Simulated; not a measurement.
# Cu(111) with 4 thermally displaced layers, 2x2: scattering by thermal displacements, part 2 of 2

Wanted: the phonon-limited resistivity of Cu at 80 K by the Landauer route. The measured value for the pure metal at this temperature is 0.215 µΩ cm (CRC Handbook of Chemistry and Physics, 84th ed., 2003, Electrical Resistivity of Pure Metals).

unnamed code; plane-wave DFT, PBE, PAW files; ballistic transport by layer matching (Landauer), zero bias; PAW set soft_1.

So far. Step 3 (With 8 displaced layers): Over the solved energies the transmission per spin lies between 3.15 and 3.16, out of 3.21 channels of the lead on average (up to 3.21).

**4. With 12 displaced layers**

Each atom of 12 layers is moved at random, by amounts drawn from a normal law 0.0473 Å wide in each direction from the Debye model (343 K) at 80 K. A fresh draw is used; the growth of the resistance with length is what counts.

System of this step: Cu(111) with 12 thermally displaced layers, 2x2. The cell holds 72 atoms: 72 Cu. Cell: a = 5.112 Å, b = 5.112 Å, c = 37.568 Å, α = 90.0°, β = 90.0°, γ = 120.0°. It derives from Cu. Regions: lead, 24 atoms (24 Cu); scattering region, 48 atoms (48 Cu). The structure is stacked along c, and the current runs across the ab planes.

File input.yaml:

```yaml
crystal:
  lattice:
    - [5.1123254594, 0.0, 0.0]
    - [-2.5561627297, 4.4274037203, 0.0]
    - [0.0, 0.0, 37.567766324]
  atoms:
    - { symbol: Cu, position: [0.0, 0.0, 0.0277777778] }
    - { symbol: Cu, position: [0.0, 0.5, 0.0277777778] }
    - { symbol: Cu, position: [0.5, 0.0, 0.0277777778] }
    - { symbol: Cu, position: [0.5, 0.5, 0.0277777778] }
    - { symbol: Cu, position: [0.1666666667, 0.3333333333, 0.0833333333] }
    - { symbol: Cu, position: [0.1666666667, 0.8333333333, 0.0833333333] }
    - { symbol: Cu, position: [0.6666666667, 0.3333333333, 0.0833333333] }
    - { symbol: Cu, position: [0.6666666667, 0.8333333333, 0.0833333333] }
    - { symbol: Cu, position: [0.3333333333, 0.1666666667, 0.1388888889] }
    - { symbol: Cu, position: [0.3333333333, 0.6666666667, 0.1388888889] }
    - { symbol: Cu, position: [0.8333333333, 0.1666666667, 0.1388888889] }
    - { symbol: Cu, position: [0.8333333333, 0.6666666667, 0.1388888889] }
    - { symbol: Cu, position: [0.9944370521, 0.9990104303, 0.1947614345] }
    - { symbol: Cu, position: [0.9865804393, 0.4794356942, 0.1943533797] }
    - { symbol: Cu, position: [0.507882783, 0.0115931207, 0.1951724587] }
    - { symbol: Cu, position: [0.4901733858, 0.4922627774, 0.1969774694] }
    - { symbol: Cu, position: [0.1834606351, 0.3529115545, 0.2526827528] }
    - { symbol: Cu, position: [0.1611522302, 0.8374518894, 0.2505772157] }
    - { symbol: Cu, position: [0.674743972, 0.3391263064, 0.2502545559] }
    - { symbol: Cu, position: [0.6602478178, 0.8172715028, 0.2497916215] }
    - { symbol: Cu, position: [0.3270859064, 0.1680145489, 0.3049665235] }
    - { symbol: Cu, position: [0.3434375084, 0.6754226439, 0.3059444576] }
    - { symbol: Cu, position: [0.8367571811, 0.1676602733, 0.3049914032] }
    - { symbol: Cu, position: [0.8291611558, 0.6613681752, 0.3060443561] }
    - { symbol: Cu, position: [0.0032376822, 0.006214044, 0.3594372309] }
    - { symbol: Cu, position: [0.004142306, 0.4918467233, 0.3601860353] }
    - { symbol: Cu, position: [0.4951607874, 0.9939773789, 0.3614778814] }
    - { symbol: Cu, position: [0.4889680603, 0.4885672094, 0.3600455375] }
    - { symbol: Cu, position: [0.1790494037, 0.333806458, 0.4151957689] }
    - { symbol: Cu, position: [0.158427635, 0.8167001562, 0.4189212287] }
    - { symbol: Cu, position: [0.655112192, 0.3384512336, 0.4173515463] }
    - { symbol: Cu, position: [0.654847668, 0.8365433105, 0.4179229408] }
    - { symbol: Cu, position: [0.339057227, 0.1694569491, 0.4734179293] }
    - { symbol: Cu, position: [0.3366211722, 0.6702630768, 0.4720625863] }
    - { symbol: Cu, position: [0.8341507788, 0.1566032036, 0.4732197148] }
    - { symbol: Cu, position: [0.8228257352, 0.655007505, 0.4726823763] }
    - { symbol: Cu, position: [0.0208133711, 0.010280408, 0.5271281431] }
    - { symbol: Cu, position: [0.0040347838, 0.4951444724, 0.5276215335] }
    - { symbol: Cu, position: [0.4884432302, 0.9752287735, 0.5280191811] }
    - { symbol: Cu, position: [0.4867403889, 0.4925447595, 0.5259202863] }
    - { symbol: Cu, position: [0.1475847821, 0.3232497702, 0.5843734513] }
    - { symbol: Cu, position: [0.1819559433, 0.833063889, 0.5847088118] }
    - { symbol: Cu, position: [0.6540032051, 0.3128942087, 0.5835222038] }
    - { symbol: Cu, position: [0.668501451, 0.8287513921, 0.5837140866] }
    - { symbol: Cu, position: [0.3340190423, 0.1574367788, 0.6370283188] }
    - { symbol: Cu, position: [0.3301568644, 0.6644104146, 0.6384445908] }
    - { symbol: Cu, position: [0.8516964712, 0.1851133328, 0.6383639816] }
    - { symbol: Cu, position: [0.8448328475, 0.6767252868, 0.6397873497] }
    - { symbol: Cu, position: [0.007616972, 0.9958389545, 0.6953764798] }
    - { symbol: Cu, position: [0.023038017, 0.5085912416, 0.6936634795] }
    - { symbol: Cu, position: [0.5123735922, 0.0134949345, 0.694909307] }
    - { symbol: Cu, position: [0.5030319283, 0.5164956405, 0.6928699418] }
    - { symbol: Cu, position: [0.1712408527, 0.3331604153, 0.7484961759] }
    - { symbol: Cu, position: [0.1798156482, 0.8370522763, 0.7485300246] }
    - { symbol: Cu, position: [0.6699304717, 0.3287194943, 0.7476027968] }
    - { symbol: Cu, position: [0.6616975625, 0.8361507169, 0.750800882] }
    - { symbol: Cu, position: [0.3351075207, 0.1671494838, 0.8061476663] }
    - { symbol: Cu, position: [0.3376710074, 0.6792483945, 0.8057428198] }
    - { symbol: Cu, position: [0.8389450114, 0.1724478461, 0.8042236952] }
    - { symbol: Cu, position: [0.8349377105, 0.6830072854, 0.8059779898] }
    - { symbol: Cu, position: [0.0, 0.0, 0.8611111111] }
    - { symbol: Cu, position: [0.0, 0.5, 0.8611111111] }
    - { symbol: Cu, position: [0.5, 0.0, 0.8611111111] }
    - { symbol: Cu, position: [0.5, 0.5, 0.8611111111] }
    - { symbol: Cu, position: [0.1666666667, 0.3333333333, 0.9166666667] }
    - { symbol: Cu, position: [0.1666666667, 0.8333333333, 0.9166666667] }
    - { symbol: Cu, position: [0.6666666667, 0.3333333333, 0.9166666667] }
    - { symbol: Cu, position: [0.6666666667, 0.8333333333, 0.9166666667] }
    - { symbol: Cu, position: [0.3333333333, 0.1666666667, 0.9722222222] }
    - { symbol: Cu, position: [0.3333333333, 0.6666666667, 0.9722222222] }
    - { symbol: Cu, position: [0.8333333333, 0.1666666667, 0.9722222222] }
    - { symbol: Cu, position: [0.8333333333, 0.6666666667, 0.9722222222] }
kpoints:
  mp_grid: { grid: [5, 5, 1] }
hamiltonian:
  xc: pbe
  pseudopotentials: { kind: paw, paw: { folder: soft_1 } }
scf:
  occupations: { method: fermi_dirac, width: 0.1 }
output:
  transmission:
    leads: [[0, 4]]
    kmesh: [10, 10]
    e_range: [-0.05, 0.05]
    de: 0.05
  write_potential: true
  write_density: true
  volumetric_format: npy
```

Launch:

```sh
> dft run input.yaml --threads 4 --pin off --max-ram 15360MiB --backend cpu --events-out ev --progress --plain --runs-dir out
```

Numbers of over 12 decimals in the logs are rounded to 6 here.

What it wrote:

```text
[...]
Crystal: 72 atoms, lattice volume = 850.321 Å³
Basis set: ecut = 420 eV, 16727 PW (Γ)
Bands: 821, of which v1, the nominal top of the filled ones, is band 684 counted from 1 (683 counted from 0)
Symmetry: 1 space group operations
[...]
k-points: 13 of 25 (time reversal used)
[...]
SCF iter   1: F=—  HF=-477078.095705 eV  |F-HF|=—  |Δ(HF+E_count)|=         —  Δρ=2.68e-1  dr2=3.65e2  ethr=3.10e-3  ⟨swp⟩=4.8  Hψ=31800  notcnv=0  defer=216
[...]
SCF iter  12: F=-477012.321386 eV  HF=-477012.321386 eV  |F-HF|=8.76e-8  |Δ(HF+E_count)|=   5.47e-9  Δρ=2.53e-6  dr2=8.58e-8  ethr=7.31e-12  ⟨swp⟩=7.2  Hψ=37584  notcnv=0
SCF 1 converged in 12 iterations: F = -477012.321386 eV  dr2 = 8.58e-8
[...]
transmission: 309 of 3016 steps passed
transmission: 612 of 3016 steps passed
[...]
transmission: 3016 of 3016 steps passed
SCF converged after 12 iterations
Free energy (F): -477012.321386 eV
[...]
Internal energy: -477011.480060 eV  (E = F + TS)
E sigma→0 (E₀):  -477011.900723 eV
Entropy (-TS):   -0.841326 eV (-11.685 meV/atom)
Fermi energy:    16.320891 eV
[...]
--- Band table (eV; the first three rows and the last of 13) ---
  k-point 0: bands = [... 680 lower, 16.3505, 16.7884, 16.8085, 16.8112, 16.8241, 16.8272, 16.8455, 17.1351, ... 133 higher]
  k-point 1: bands = [... 680 lower, 15.9927, 16.1587, 16.1614, 16.3290, 16.3330, 16.4411, 16.4772, 16.4879, ... 133 higher]
  k-point 2: bands = [... 680 lower, 16.1227, 16.1350, 16.2304, 16.2327, 16.3300, 16.3420, 16.3763, 16.4588, ... 133 higher]
  k-point 12: bands = [... 680 lower, 15.8363, 15.9811, 15.9830, 16.3369, 16.3429, 16.8129, 16.8190, 16.9514, ... 133 higher]
--- Transmission ---
  basis      : 199 plane waves across, 58 finite elements along
  points     : 52, standing for a mesh of 10 x 10
[...]
channels       : 3.210000e0 a spin
[...]
junction   : crystal 0 to crystal 0, 0.70 to 36.18 Å
    transmission   : 3.123799e0 a spin
[...]
```

Elapsed: 19 min, on 4 threads of Intel Xeon Platinum 8488C (Sapphire Rapids), shared host; peak memory 7.4 GiB; 67 min of CPU time.

Numbers from this step:

```
free energy                                   : -477012.3214 eV
energy at zero smearing                       : -477011.9007 eV
Fermi energy                                  : 16.32 eV
transmission per spin nearest the Fermi level : 3.124
step of the lead's potential                  : 2.2 meV
```

Per spin. Transmission, zone mean against energy, zero at the Fermi level:

| energy (eV) | transmission, zone mean |
| --- | --- |
| -0.0500 | 3.11 |
| 0.0000 | 3.12 |
| 0.0500 | 3.13 |

Over the solved energies the transmission per spin lies between 3.11 and 3.13, out of 3.21 channels of the lead on average (up to 3.21).

**5. Resistance against length**

This step: plane-wave DFT, PBE, PAW files; ballistic transport by layer matching (Landauer), zero bias; resistivity from the slope of the area resistance; PAW set soft_1.

Numbers from this step:

```yaml
resistivity: 1.084 µΩ cm
intercept: -0.001422 fΩ m²
scatter_about_the_fit: 1.74e-4 fΩ m²
```

Resistance, by row:

| run | length (Å) | T | channels N | RA (fΩ m²) |
| --- | --- | --- | --- | --- |
| n4 | 8.348 | 3.183 | 3.21 | 0.007747 |
| n8 | 16.7 | 3.153 | 3.21 | 0.01642 |
| n12 | 25.05 | 3.121 | 3.21 | 0.02584 |

Table of area resistance by length of the displaced region:

| length of the displaced region (Å) | area resistance (fΩ m²) |
| --- | --- |
| 8.35 | 0.00775 |
| 16.70 | 0.0164 |
| 25.05 | 0.0258 |

The area resistance goes from 0.0077 to 0.026 fΩ m² between 8.3 and 25.0 Å, a slope of 1.1 µΩ cm.

By hand from the end points: (0.02584 − 0.007747) fΩ m² / (25.05 − 8.35) Å = 1.1 µΩ cm, since 1 fΩ m² per Å is 1000 µΩ cm.

**6. Summary of results**

```yaml
resistivity_from_the_slope: 1.08 µΩ cm
area_resistance_over_8p35_a: 0.00775 fΩ m²
area_resistance_over_16p7_a: 0.0164 fΩ m²
area_resistance_over_25p0_a: 0.0258 fΩ m²
```

The slope gives 1.1 µΩ cm. The points scatter by 1.7e-4 fΩ m² about the line, with one random draw a length in a 2x2 cell, so the slope is a rough value. The mean square of the displacements drawn is 0.75, 0.94 and 0.81 of the nominal one at the three lengths; with each resistance scaled back by that, the slope is 1.3 µΩ cm, the value used below. Read with a model of isotropic scattering on a spherical Fermi surface and the lead's 1.1×10¹⁵ S/m², this slope means a mean free path near 664 Å; over these lengths the model's slope is 1.26 times its bulk resistivity, which would be 1.0 µΩ cm. This far under the Debye temperature the model doesn't describe a real metal: frozen displacements count zero-point motion as scattering and turn electrons through all angles, while in the metal the short-wave phonons freeze out. The measured value is 0.215 µΩ cm (CRC Handbook of Chemistry and Physics, 84th ed., 2003, Electrical Resistivity of Pure Metals); the scaled slope is 6.0 times that and the corrected value 4.8: clearly high.

[Logs are printed without paths, hosts, clocks, repeated set-up lines and the standing remarks that a program may print on its own settings, such as how far it seeks lower states.]

[Hosts, paths, dates, database ids (printed as entryN), source tags and the programs' standing remarks are cut or masked in the printed files.]
